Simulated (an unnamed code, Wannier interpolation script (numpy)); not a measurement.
## Is 2H TiSSe monolayer topological?

Aim: the topological invariants of the filled bands of 2H TiSSe monolayer with spin–orbit coupling.

Calculated with the unnamed code; PBE, plane waves, spinors with spin–orbit coupling.

**1. The structure**

The cell holds 3 atoms: 1 Ti, 1 S and 1 Se. Cell: a = 3.472 Å, b = 3.472 Å, c = 16.530 Å, α = 90.0°, β = 90.0°, γ = 120.0°. own sheet built from covalent radii, 13 A of vacuum; start for a relaxation. Vacuum lies along c.

 

**2. Coarse relaxation**

The built sheet is only a guess, so atoms and in-plane cell are relaxed first, cheaply: no spin–orbit coupling and a coarse mesh. The height of the cell is held.

File input.yaml:

```yaml
crystal:
  lattice:
    - [3.47165, 0.0, 0.0]
    - [-1.735825, 3.006537, 0.0]
    - [0.0, 0.0, 16.53]
  atoms:
    - { symbol: Ti, position: [0.0, 0.0, 0.50449093] }
    - { symbol: S, position: [0.33333333, 0.66666667, 0.60439113] }
    - { symbol: Se, position: [0.33333333, 0.66666667, 0.39111793] }
kpoints:
  mp_grid: { grid: [6, 6, 1] }
scf:
  occupations: { method: fermi_dirac, width: 0.05 }
  max_iter: 100
  lower_state_search: "off"
hamiltonian:
  xc: pbe
  pseudopotentials: { kind: paw, paw: { folder: soft_1 } }
relax:
  adjacent_minimum: "off"
  f_tol: 0.05
  max_steps: 40
  cell: { fix: [c, alpha, beta] }
```

On the command line:

```bash
dft run input.yaml --threads 4 --pin off --max-ram 10240MiB --backend cpu --events-out ev --progress --plain --runs-dir out
```

Numbers of over 12 decimals in the logs are rounded to 6 here.

Log:

```text
Engine: dft, x86_64-unknown-linux-gnu
Pseudopotentials: kind: paw
Pseudopotential: Ti, paw, valence charge 12, recommended cutoff 420 eV (normal), soft_1/Ti.paw
Pseudopotential: S, paw, valence charge 6, recommended cutoff 420 eV (normal), soft_1/S.paw
Pseudopotential: Se, paw, valence charge 16, recommended cutoff 420 eV (normal), soft_1/Se.paw
Functional definition: PBE
[...]
F+E_penalty+E_count = -8874.08513892 eV   max|allowed force component| = 2.345e-2 eV/Å   (the final SCF, on the basis selected at the relaxed cell)
  cell:  # Å, volume = 167.6826 Å³
    - [3.422490, -3.6385404115511494e-18, 0]
    - [-1.711245, 2.963964, 0]
    - [0, 0, 16.53]
  atoms:
    - { symbol: Ti, position: [-3.700743401630845e-17, -2.467162295326584e-17, 0.505719] }
    - { symbol: S, position: [0.333333, 0.666667, 0.591329] }
    - { symbol: Se, position: [0.333333, 0.666667, 0.402952] }
[key lines of the parts left out:]
SCF converged after 8 iterations
Free energy (F): -8874.085139 eV
Fermi energy:    -0.785065 eV
P = ⅓ Tr σ = 0.0034 GPa (0.034 kbar)
```

Elapsed: 3.5 s, on 4 threads of Intel Xeon Platinum 8488C (Sapphire Rapids), shared host; peak memory 0.47 GiB.

Step by step:

```tsv
step	energy less that of the first step (eV)	largest force component (eV/Å)	pressure (GPa)	volume (Å³)
1	0.0000	2.5203	-4.06	172.53
2	-0.5501	0.4637	-0.91	171.33
3	-0.5678	0.1413	0.28	167.07
4	-0.5691	0.0233	0.00	167.68
5*	-0.5688	0.0234	0.00	167.68
```

Relaxation steps marked * repeat the geometry before them on a plane-wave basis chosen anew for their cell, so energy and pressure can jump there.

Forces are held to the 6 operations that the run works with; a distortion that breaks them can't arise in this run.

```tsv
cell as run	before	after	change
a (Å)	3.472	3.422	-1.4 %
b (Å)	3.472	3.422	-1.4 %
```

The atoms that moved most (Å, along periodic axes as changes of fractional coordinates times the final cell, across vacuum about the mean position):

```tsv
atom	dx	dy	dz	length
S2	0.000	0.000	-0.216	0.216
Se3	0.000	0.000	0.196	0.196
Ti1	0.000	0.000	0.020	0.020
```

Final coordinates:

```xyz
3
Lattice="3.4225 0.0000 0.0000 -1.7112 2.9640 0.0000 0.0000 0.0000 16.5300" Properties=species:S:1:pos:R:3
Ti    0.0000    0.0000    8.3595
S     0.0000    1.9760    9.7747
Se    0.0000    1.9760    6.6608
```

**3. Relaxation**

A finer mesh and a tighter force limit carry the relaxation on; a new start also renews the basis for the changed cell.

input.yaml, the sections that differ from step 2:

```yaml
crystal:
  lattice:
    - [3.4224903586, 0.0, 0.0]
    - [-1.7112451793, 2.9639635947, 0.0]
    - [0.0, 0.0, 16.53]
  atoms:
    - { symbol: Ti, position: [0.0, 0.0, 0.5057189634] }
    - { symbol: S, position: [0.3333333333, 0.6666666667, 0.59132892] }
    - { symbol: Se, position: [0.3333333333, 0.6666666667, 0.4029521066] }
kpoints:
  mp_grid: { grid: [8, 8, 1] }
relax:
  adjacent_minimum: "off"
  f_tol: 0.01
  max_steps: 60
  cell: { fix: [c, alpha, beta] }
# scf, hamiltonian: as in step 2
```

Log:

```text
[...]
Crystal: 3 atoms, lattice volume = 167.683 Å³
Basis set: ecut = 420 eV, 3271 PW (Γ), exchange–correlation on 48×48×240 points (8 copies of the dense FFT grid, shifted against one another)
Bands: 21, of which v1, the nominal top of the filled ones, is band 17 counted from 1 (16 counted from 0)
Symmetry: 6 space group operations
[...]
k-points: 10 of 64 (time reversal used)
[...]
-0.000000      -0.000000       0.009384
  P = ⅓ Tr σ = 0.0075 GPa (0.075 kbar)
--- Relaxed structure (3 steps of the walk, 3 accepted, 1 SCFs on fresh bases) ---
[...]
cell:  # Å, volume = 167.5218 Å³
    - [3.420850, 0.0, 0]
    - [-1.710425, 2.962543, 0]
    - [0, 0, 16.53]
  atoms:
    - { symbol: Ti, position: [0, -3.700743415524895e-17, 0.505818] }
    - { symbol: S, position: [0.333333, 0.666667, 0.591295] }
    - { symbol: Se, position: [0.333333, 0.666667, 0.402886] }
[key lines of the parts left out:]
SCF converged after 6 iterations
Free energy (F): -8874.089307 eV
Fermi energy:    -0.787679 eV
```

Wall time 3.3 s (4 threads); peak memory 0.46 GiB.

Little changed from the start: no atom moved by 0.005 Å and no cell edge by 0.1 %.

**4. Self-consistent run, the unnamed code**

Spin–orbit coupling can change the order of the bands, so the run uses two-component states.

File input.yaml:

```yaml
crystal:
  lattice:
    - [3.4208496401, 0.0, 0.0]
    - [-1.7104248201, 2.9625426909, 0.0]
    - [0.0, 0.0, 16.53]
  atoms:
    - { symbol: Ti, position: [0.0, 0.0, 0.5058184111] }
    - { symbol: S, position: [0.3333333333, 0.6666666667, 0.5912951931] }
    - { symbol: Se, position: [0.3333333333, 0.6666666667, 0.4028863858] }
kpoints:
  mp_grid: { grid: [7, 7, 1] }
  band_path:
    path:
      - [0.0, 0.0, 0.0]
      - [0.5, 0.0, 0.0]
      - [0.3333333333, 0.3333333333, 0.0]
      - [0.0, 0.0, 0.0]
    npoints: 15
scf:
  occupations: { method: fermi_dirac, width: 0.05 }
  n_extra_bands: 14
  max_iter: 120
  lower_state_search: "off"
hamiltonian:
  xc: pbe
  pseudopotentials: { kind: paw_fr, paw: { folder: soft_1 } }
magnetization:
  noncollinear: true
  spin_orbit: true
output:
  write_bands: true
  eigenvalues: true
checkpoint:
  write: ck
```

Log:

```text
[...]
non-collinear run that drives no moment, with spin-orbit: no starting moment large enough to seed its density (crystal.atoms[].spin), no starting occupations that ask for one, no magnetisation constraint and no magnetic field, so the semilocal B_xc is pinned to zero
Crystal: 3 atoms, lattice volume = 167.522 Å³
Basis set: ecut = 420 eV, 3271 PW (Γ)
[...]
k-point 0: bands = [... 30 lower, -1.1026, -1.1026, -0.9850, -0.9850, 0.5868, 0.5868, 1.9589, 1.9589, ... 10 higher]
  k-point 1: bands = [... 30 lower, -1.4335, -1.2837, -1.2327, -1.2102, 0.3306, 0.3320, 1.6006, 1.6357, ... 10 higher]
  k-point 2: bands = [... 30 lower, -1.6061, -1.5502, -1.4155, -1.4006, -0.2790, -0.2761, 1.5119, 1.5304, ... 10 higher]
  k-point 7: bands = [... 30 lower, -3.1312, -3.0076, -1.6231, -1.6079, -0.0714, -0.0232, 1.1610, 1.1653, ... 10 higher]
[key lines of the parts left out:]
SCF converged after 9 iterations
Magnetization: |M| = 0.0000 μB,  M = (+0.0000, +0.0000, +0.0000) μB
Free energy (F): -8874.330579 eV
Fermi energy:    -0.768096 eV
```

Elapsed: 12 s, on 4 threads; peak memory 0.99 GiB.

This step gave:

- Fermi energy: -0.7681 eV
- gap, the smaller of mesh and path: 0.514 eV

The run, held to time reversal, converged; its Fermi energy lies at -0.77 eV on this program's zero.

**5. Topological invariants**

The run restarts from the converged density, follows the filled states over planes of the zone, and reads parities where the symmetry of the state allows it.

input.yaml, the sections that differ from step 4:

```yaml
kpoints:
  mp_grid: { grid: [7, 7, 1] }
checkpoint:
  read: ck
output:
  topological_invariants: true
# crystal, scf, hamiltonian, magnetization: as in step 4
```

Log:

```text
[...]
Crystal: 3 atoms, lattice volume = 167.522 Å³
Basis set: ecut = 420 eV, 3271 PW (Γ)
Bands: 48, of which v1, the nominal top of the filled ones, is band 34 counted from 1 (33 counted from 0)
Symmetry: 6 space group operations + 6 with time reversal
[...]
k-points: 8 of 49 (time reversal used)
[...]
--- Topological invariants of the lowest 34 bands, as many as the electrons (of this functional, at the state reached) ---
  two sampled axes: the sheet's index is ν = 0
  bands 34 and 35 are separated throughout the plane, as estimated from the states at the SCF's k-points
  smallest direct gap kept (no minimum is searched for): 0.9106 eV, known to 6.7e-4 eV, at k = (0.0000, 0.4286, 0.0000) in reciprocal vectors
  plane       ν
  k3 = 0      0
[key lines of the parts left out:]
Converged-ψ floor refinement (derivative, response, wavefunction or occupation consumer): ⟨swp⟩=7.6  Hψ=2975  notcnv=0
SCF converged after 3 iterations
Magnetization: |M| = 0.0000 μB,  M = (+0.0000, +0.0000, +0.0000) μB
Free energy (F): -8874.330579 eV
Fermi energy:    -0.768019 eV
```

Wall time 13 s (4 threads); peak memory 0.96 GiB.

Planes of the zone:

```tsv
normal	place	result
b3	centre	ν = 0
```

The Z₂ index is 0: no edge states are protected by time reversal.

**6. What came out**

* direct gap between filled and empty bands: open
* Z₂ index of the sheet: 0

In words: The Z₂ index is 0: no edge states are protected by time reversal.

[Logs and program files are shortened in this print: banners, set-up blocks, solver, clock and traceback lines can be left out without a mark of their own.]

[Logs are printed without paths, hosts, clocks, repeated set-up lines and the standing remarks that a program may print on its own settings, such as how far it seeks lower states.]

[Hosts, paths, dates, database ids (printed as entryN), source tags and the programs' standing remarks are cut or masked in the printed files.]

[Where a cell is said to come from a database of computed structures, the database is the Materials Project.]

[Lattice constants of own cells that a recipe calls measured were typed without a cited source.]
